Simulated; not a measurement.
Records of electronic-structure calculations.

```
linear As chain under tension and compression
1.0
     7.50000    0.00000    0.00000
     0.00000    7.50000    0.00000
     0.00000    0.00000    2.32706
As
1
Direct
  0.50000 0.50000 0.00000
# method: DFT PBE, plane waves, PAW; relaxation of a chain's period (and 2 further levels or steps)
# program: unnamed code
# settings of one run: cutoff 420 eV, 1×1×37 k-mesh, Fermi-Dirac occupations, smearing width 0.05 eV, collinear spin, starting moments 0.3 μB
# cost: 11 runs, 11 min in all on 4 threads of AMD EPYC 7R43, shared host (the runs of this entry)
# notes: Values taken over the cell’s volume include its vacuum. The program’s warnings: seeded moment not kept. The lead’s cell of one atom keeps the chain straight and evenly spaced; a zigzag or dimerised form may lie lower.
# relaxed cell length: 2.327 Å
# conductance at period × 0.88: 3.00 G₀
# conductance at period × 1.0: 3.00 G₀
# conductance at period × 1.13: 3.00 G₀
# conductance at period × 1.3: 3.00 G₀
# absolute moment at period × 0.88: 0 μB
# absolute moment at period × 1.0: 0 μB
# absolute moment at period × 1.3: 0 μB
```

[Logs are printed without paths, hosts, clocks, repeated set-up lines and the standing remarks that a program may print on its own settings, such as how far it seeks lower states.]

[Hosts, paths, dates, database ids (printed as entryN), source tags and the programs' standing remarks are cut or masked in the printed files.]
